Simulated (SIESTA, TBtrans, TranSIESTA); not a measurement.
# Green-function transport: 3 layers of Mo in Li(110), on the host's in-plane sites (relaxed at zero bias, lead layers held), part 4 of 4

Aim: how much does the transmission of 3 layers of Mo in Li(110), on the host's in-plane sites (relaxed at zero bias, lead layers held) hang on the level of theory, and what does each level cost? The current runs along the third cell vector; the first and last atoms are layers of the leads.

SIESTA 5.4.2, TranSIESTA 5.4.2 and TBtrans 5.4.2; PBE, numerical atomic orbitals (DZP), PseudoDojo norm-conserving files converted to PSML; other levels are named step by step (the session's first sound run).

So far, transmission at the Fermi level: step 5 (transmission at zero bias, case PBE, DZP) 0.457; step 7 (T(E) at 0 V, case functional LDA) 0.454; step 9 (T(E) at 0 V, case basis TZP, energy shift 0.002 Ry) 0.451; step 11 (T(E) at 0 V, case periodic cell) 0.459.

### Step 13. T(E) at 0 V, case basis DZ

This step: PBE, numerical atomic orbitals (DZ), PseudoDojo norm-conserving files converted to PSML; open system by non-equilibrium Green functions (TBtrans 5.4.2).

The input, TBT.fdf:

```
TS.Voltage 0 eV
%block TBT.k
  14 0 0 0.0
  0 18 0 0.0
  0 0 1 0.0
%endblock TBT.k
%block TBT.Contour.line
  from -1.02 eV to 1.02 eV
  delta 0.04 eV
  method mid-rule
%endblock TBT.Contour.line
TBT.T.Bulk true
TBT.DOS.Gf true
TBT.T.Eig 0
TBT.Elecs.Eta 0.0001 eV
%include DEV.fdf
```

The run is started by

```console
$ OMP_NUM_THREADS=1 mpirun -n 4 tbtrans TBT.fdf > dz.tbt0.out
```

Log:

```text
[set-up: chosen lines alone; mixer, timer, moment and ruler lines and repeats of a warning are left out throughout]
                           *  WELCOME TO TBtrans  *
reinit: Reading from file TBT.fdf
reinit: System Label: DEV
tbt: Number of transport k-points = 128
tbt: Electronic temperature (reference)             =  300.0000 K
tbt: No applied bias
tbt:           >> Electrodes <<
tbt: >> Left
tbt:   Chemical shift                               =    0.000000 eV
tbt:   Electronic temperature                       =  300.000000 K
[...]
tbt:   Electronic temperature                       =  300.000000 K
tbt:   Electrode self-energy imaginary Eta          =  0.1000E-03 eV
ts:              >> TBtrans contour <<
 Left principal cell is perfect!
 Right principal cell is perfect!
Region (8): [A]-device
  [ 5 -- 12 ]
  [ 1 -- 4 ]
  [ 5 -- 8 ]
  [ 13 -- 16 ]
  [ 9 -- 12 ]
Region (3): [TRI] device region
tbt: [memory] sum of electrode and sparse: 810.836 kB
tbt: Estimated file size of DEV.TBT.nc: 2.249 MB
[...]
Currents (ensure entire Fermi function window):
Left -> Right, V [V] / I [A]:  0.00000     V /  0.00000     A
Left -> Right, V [V] / P [W]:  0.00000     V /  0.00000     W
```

Elapsed: 2.6 s, on 4 MPI ranks of Intel Xeon Platinum 8488C (Sapphire Rapids), shared host; peak memory 0.21 GiB.

One spin. Table of transmission by energy, zero at the Fermi level:

```csv
energy (eV),transmission
-1.000,0.360
-0.920,0.362
-0.880,0.355
-0.800,0.359
-0.720,0.373
-0.640,0.398
-0.600,0.383
-0.520,0.403
-0.440,0.428
-0.360,0.449
-0.320,0.453
-0.240,0.459
-0.160,0.476
-0.120,0.474
-0.080,0.483
-0.040,0.461
0.000,0.459
0.040,0.464
0.120,0.483
0.160,0.491
0.240,0.470
0.320,0.480
0.360,0.478
0.440,0.488
0.520,0.499
0.600,0.528
0.640,0.523
0.720,0.551
0.800,0.575
0.880,0.573
0.920,0.587
1.000,0.560
```

The conductance is 0.464 G0, 1.6 % over that of the case PBE, DZP. The layers next to the electrodes carry up to 2.7 times the density of states of their neighbours, as a mean over the energy window, which a clean join to the bulk electrodes would not give, so these densities of states aren't the junction's own. In two junctions of this kind that were run again with their own Hamiltonian in the electrode layers, the excess vanished and the conductance moved by 4 and 5 % (one of them with a smaller broadening too); single k-points can move more. Per area that is a resistance of 0.00233 Ω µm², or 1.08 fΩ m² once the contact resistance of the lead's 0.8675 channels (thermal mean) is taken off.

### Step 14. The ladder of levels

This step: transmission of one junction over levels of basis, functional and code, with cost (SIESTA post-processed).

The levels are set side by side. They share one geometry, unless a row names other leads, so they differ by the settings that each row names.

Times from shared hosts. Ladder, by row:

```csv
level,program,"T at E_F, sum over listed spins",conductance (G0),r.m.s. of T(E) from the first row,"core-minutes, all zero-bias steps"
"PBE, DZP",TBtrans,0.4568,0.4564,0,7.82
functional LDA,TBtrans,0.4538,0.4554,0.004398,10.42
"basis TZP, energy shift 0.002 Ry",TBtrans,0.4506,0.4487,0.008061,28.89
periodic cell,TBtrans,0.4591,0.4594,0.002808,6.78
basis DZ,TBtrans,0.4589,0.4636,0.08924,1.93
```

1e-10 stands for smaller values and for energies where a level's lead has no channel. The transmission by energy, zero at the Fermi level:

| energy (eV) | PBE, DZP | functional LDA | basis TZP, energy shift 0.002 Ry | periodic cell | basis DZ |
| --- | --- | --- | --- | --- | --- |
| -1.000 | 0.286 | 0.282 | 0.277 | 0.286 | 0.360 |
| -0.840 | 0.296 | 0.292 | 0.287 | 0.298 | 0.355 |
| -0.720 | 0.316 | 0.315 | 0.310 | 0.317 | 0.373 |
| -0.560 | 0.353 | 0.354 | 0.345 | 0.352 | 0.385 |
| -0.440 | 0.403 | 0.406 | 0.392 | 0.407 | 0.428 |
| -0.280 | 0.417 | 0.415 | 0.412 | 0.420 | 0.455 |
| -0.240 | 0.423 | 0.425 | 0.411 | 0.424 | 0.459 |
| -0.160 | 0.407 | 0.400 | 0.395 | 0.415 | 0.476 |
| -0.040 | 0.463 | 0.460 | 0.452 | 0.467 | 0.461 |
| 0.000 | 0.457 | 0.454 | 0.451 | 0.459 | 0.459 |
| 0.160 | 0.443 | 0.444 | 0.438 | 0.443 | 0.491 |
| 0.280 | 0.484 | 0.480 | 0.479 | 0.485 | 0.464 |
| 0.440 | 0.465 | 0.456 | 0.459 | 0.470 | 0.488 |
| 0.560 | 0.437 | 0.435 | 0.432 | 0.438 | 0.510 |
| 0.720 | 0.408 | 0.403 | 0.406 | 0.411 | 0.551 |
| 0.840 | 0.362 | 0.361 | 0.351 | 0.362 | 0.579 |
| 1.000 | 0.383 | 0.375 | 0.377 | 0.385 | 0.560 |

### Step 15. The junction at zero bias: pseudo = "dojo-sr-pbe-0.4-stringent"

This step: PBE, numerical atomic orbitals (DZP), PseudoDojo norm-conserving files converted to PSML; open system by non-equilibrium Green functions (TranSIESTA 5.4.2).

Changed here: files dojo-sr-pbe-0.4-stringent. Other pseudopotential files are used; where the basis changes too, the two effects can't be told apart. The electrode was run again at this level first.

The input, DEV.fdf:

```
SystemLabel DEV
NumberOfAtoms 16
NumberOfSpecies 2
%block ChemicalSpeciesLabel
  1 3 Li
  2 42 Mo
%endblock ChemicalSpeciesLabel
LatticeConstant 1.0 Ang
%block LatticeVectors
  3.440000 0.000000 0.000000
  1.720000 2.432447 0.000000
  0.000000 0.000000 37.278352
%endblock LatticeVectors
AtomicCoordinatesFormat Ang
%block AtomicCoordinatesAndAtomicSpecies
  0.000000 0.000000 1.216224 1
  1.720000 0.000000 3.648671 1
  0.000000 0.000000 6.081118 1
  1.720000 0.000000 8.513566 1
  0.000001 0.000001 10.915627 1
  1.720000 0.000001 13.295062 1
  0.000000 -0.000000 15.442171 2
  1.720000 -0.000000 17.421805 2
  0.000001 -0.000000 19.402301 2
  1.720001 0.000000 21.551255 1
  -0.000000 0.000000 23.924339 1
  1.720000 -0.000000 26.315532 1
  0.000000 0.000000 28.764786 1
  1.720000 0.000000 31.197234 1
  0.000000 0.000000 33.629681 1
  1.720000 0.000000 36.062128 1
%endblock AtomicCoordinatesAndAtomicSpecies
XC.Functional GGA
XC.Authors PBE
PAO.BasisSize DZP
PAO.EnergyShift 0.01 Ry
PAO.SplitNorm 0.15
Mesh.Cutoff 300 Ry
ElectronicTemperature 300 K
Spin non-polarized
MaxSCFIterations 200
SCF.MustConverge true
SCF.DM.Tolerance 0.002
SCF.H.Tolerance 0.03 eV
TS.SCF.DM.Tolerance 0.0001
TS.SCF.H.Tolerance 2.205e-04 Ry
SCF.Mixer.Method Pulay
SCF.Mixer.Weight 0.05
SCF.Mixer.History 10
WriteMullikenPop 1
PAO.Polarization.NonPerturbative true
%block kgrid.MonkhorstPack
  8 0 0 0.0
  0 10 0 0.0
  0 0 2 0.0
%endblock kgrid.MonkhorstPack
%block TS.Elecs
  Left
  Right
%endblock TS.Elecs
%block TS.Elec.Left
  HS ELEC.TSHS
  DM-init bulk
  chemical-potential Left
  semi-inf-direction -A3
  electrode-position 1
  bulk true
  Eta 0.0001 eV
  Out-of-core true
  tbt.Out-of-core false
%endblock TS.Elec.Left
%block TS.Elec.Right
  HS ELEC.TSHS
  DM-init bulk
  chemical-potential Right
  semi-inf-direction +A3
  electrode-position end -1
  bulk true
  Eta 0.0001 eV
  Out-of-core true
  tbt.Out-of-core false
%endblock TS.Elec.Right
%block TS.ChemPots
  Left
  Right
%endblock TS.ChemPots
%block TS.ChemPot.Left
  mu V/2
  contour.eq
    begin
      C-Left
      T-Left
    end
%endblock TS.ChemPot.Left
%block TS.Contour.C-Left
  part circle
  from -80.0 eV + V/2 to -10 kT + V/2
  points 40
  method g-legendre
%endblock TS.Contour.C-Left
%block TS.Contour.T-Left
  part tail
  from prev to inf
  points 10
  method g-fermi
%endblock TS.Contour.T-Left
%block TS.ChemPot.Right
  mu -V/2
  contour.eq
    begin
      C-Right
      T-Right
    end
%endblock TS.ChemPot.Right
%block TS.Contour.C-Right
  part circle
  from -80.0 eV - V/2 to -10 kT - V/2
  points 40
  method g-legendre
%endblock TS.Contour.C-Right
%block TS.Contour.T-Right
  part tail
  from prev to inf
  points 10
  method g-fermi
%endblock TS.Contour.T-Right
TS.Elecs.Neglect.Principal true
TS.Contours.Eq.Pole 2.5 eV
%block TS.Contours.nEq
  neq
%endblock TS.Contours.nEq
%block TS.Contour.nEq.neq
  part line
  from -|V|/2 - 5 kT to |V|/2 + 5 kT
  delta 0.02 eV
  method mid-rule
%endblock TS.Contour.nEq.neq
Diag.ParallelOverK true
SaveElectrostaticPotential true
DM.UseSaveDM true
SolutionMethod transiesta
TS.Voltage 0 eV
TS.SCF.dQ.Converge false
TS.Contours.nEq.Eta 0.005 eV
```

The run is started by

```console
$ OMP_NUM_THREADS=1 mpirun -n 4 siesta DEV.fdf > dzp.v0.scf0.out
```

Log:

```text
[...]
initatomlists: Number of atoms, orbitals, and projectors:     16   135   158
siesta: k-grid: Number of k-points = 93
ts: Voltage                                         =    0.0000 Volts
Attempting to read DM, EDM from TSDE file... Failed...
Attempting to read DM from file... Failed...
InitMesh: MESH = 30 x 30 x 400 = 360000
[...]
iscf     Eharris(eV)        E_KS(eV)     FreeEng(eV)     dDmax    Ef(eV) dHmax(eV)
[...]
ts-scf:   50    -8641.713374    -8641.718908    -8641.718908  0.000622 -5.745525  0.010038
[...]
ts-scf:   52    -8641.717218    -8641.717425    -8641.717425  0.000106 -5.745525  0.003328
ts-q:    56.562    11.554     0.442    11.554     0.442 -0.272E-03
ts-scf:   53    -8641.717645    -8641.717543    -8641.717543  0.000078 -5.745525  0.002901
[...]
SCF Convergence by DM+H criterion
max |DM_out - DM_in|         :     0.0000776773
max |H_out - H_in|      (eV) :     0.0029012974
     Q(TS) - Q(dev)          :    -0.0002718991
SCF cycle converged after 53 iterations
Total charge                  [Q]  :     80.99973
Excess charge                [dQ]  : -2.71899E-04
siesta:         Total =   -8315.473479
siesta:         Fermi =      -5.745525
Job completed
```

It took 2.2 min on 4 MPI ranks; peak memory 0.95 GiB.

The open region is not held to a fixed charge; it ends 2.7e-4 electron under neutrality, which is small.

### Step 16. T(E) at 0 V: pseudo = "dojo-sr-pbe-0.4-stringent"

This step: PBE, numerical atomic orbitals (DZP), PseudoDojo norm-conserving files converted to PSML; open system by non-equilibrium Green functions (TBtrans 5.4.2).

TBT.fdf is that of step 13.

The run is started by

```console
$ OMP_NUM_THREADS=1 mpirun -n 4 tbtrans TBT.fdf > dzp.v0.tbt0.out
```

Log:

```text
[set-up: chosen lines alone; mixer, timer, moment and ruler lines and repeats of a warning are left out throughout]
                           *  WELCOME TO TBtrans  *
reinit: Reading from file TBT.fdf
reinit: System Label: DEV
tbt: Number of transport k-points = 128
tbt: Electronic temperature (reference)             =  300.0000 K
tbt: No applied bias
tbt:           >> Electrodes <<
tbt: >> Left
tbt:   Chemical shift                               =    0.000000 eV
tbt:   Electronic temperature                       =  300.000000 K
[...]
tbt:   Chemical shift                               =    0.000000 eV
tbt:   Electronic temperature                       =  300.000000 K
tbt:   Electrode self-energy imaginary Eta          =  0.1000E-03 eV
ts:              >> TBtrans contour <<
 Left principal cell is perfect!
 Right principal cell is perfect!
Region (8): [A]-device
  [ 5 -- 12 ]
  [ 1 -- 4 ]
  [ 5 -- 8 ]
  [ 13 -- 16 ]
  [ 9 -- 12 ]
Region (3): [TRI] device region
tbt: [memory] sum of electrode and sparse: 2.788 MB
tbt: Estimated file size of DEV.TBT.nc: 3.445 MB
[...]
Currents (ensure entire Fermi function window):
Left -> Right, V [V] / I [A]:  0.00000     V /  0.00000     A
Left -> Right, V [V] / P [W]:  0.00000     V /  0.00000     W
```

Run time: 5.9 s. Hardware: 4 MPI ranks; peak memory 0.21 GiB.

One spin. Transmission against energy, zero at the Fermi level:

```
energy (eV)  transmission
     -1.000         0.287
     -0.920         0.301
     -0.800         0.299
     -0.720         0.316
     -0.600         0.333
     -0.520         0.363
     -0.440         0.403
     -0.320         0.404
     -0.240         0.424
     -0.160         0.407
     -0.040         0.462
      0.000         0.456
      0.040         0.459
      0.160         0.443
      0.240         0.483
      0.280         0.483
      0.320         0.481
      0.440         0.463
      0.520         0.446
      0.600         0.437
      0.720         0.407
      0.800         0.375
      0.920         0.371
      1.000         0.381
```

The conductance is 0.456 G0, within 0.5 % of that of the case PBE, DZP. Per area that is a resistance of 0.00237 Ω µm², or 1.11 fΩ m² once the contact resistance of the lead's 0.8607 channels (thermal mean) is taken off.

### Step 17. Summary of results

```json
{"conductance, PBE, DZP": "0.456 G₀", "conductance, functional LDA": "0.455 G₀", "conductance, basis TZP, energy shift 0.002 Ry": "0.449 G₀", "conductance, periodic cell": "0.459 G₀", "conductance, basis DZ": "0.464 G₀", "conductance, files dojo-sr-pbe-0.4-stringent, no harm here": "0.456 G₀", "largest force component left on a free atom in the relaxation shown, at its settings": "0.0399 eV/Å"}
```

What this shows: The conductance is 0.456 G0 by PBE, DZP and spans 0.449 (basis TZP, energy shift 0.002 Ry) to 0.464 G0 (basis DZ) over the 5 levels of the ladder counted here; side tests aren't counted. So the choice hardly matters here. In the case PBE, DZP the junction passes 53 % of what the lead's channels allow. Among rungs that give a conductance the cost spans 1.9 to 29 core-minutes on shared hosts, where costs within about 30 % count as alike and the number of cycles enters too; among the ladder's rungs the cheapest within 10 % of the conductance by PBE, DZP is basis DZ, a match at the Fermi level that need not hold over the whole curve. The transverse mesh and the energy step were not refined, so the conductance is not shown to be converged. TranSIESTA warns that the electrodes have fewer than the 20 k-points along the current that it recommends. The join to the bulk electrodes is poor in 1 of the transmission runs shown, as the density of states beside them shows, so differences of a few per cent between cases aren't significant. The film keeps the host's in-plane lattice and layer stacking, a strained phase that need not be stable. Of the session's 20 records, 5 are not shown: repeated electrode runs and relaxations, cycles of the same form as earlier ones, some side tests of settings, or summaries that rest on unsound runs.

[Logs are printed without paths, hosts, clocks, repeated set-up lines and the standing remarks that a program may print on its own settings, such as how far it seeks lower states.]

[Hosts, paths, dates, database ids (printed as entryN), source tags and the programs' standing remarks are cut or masked in the printed files.]

[The hand estimate by Mott's formula is printed only where it lies within 25 % of the full integral.]
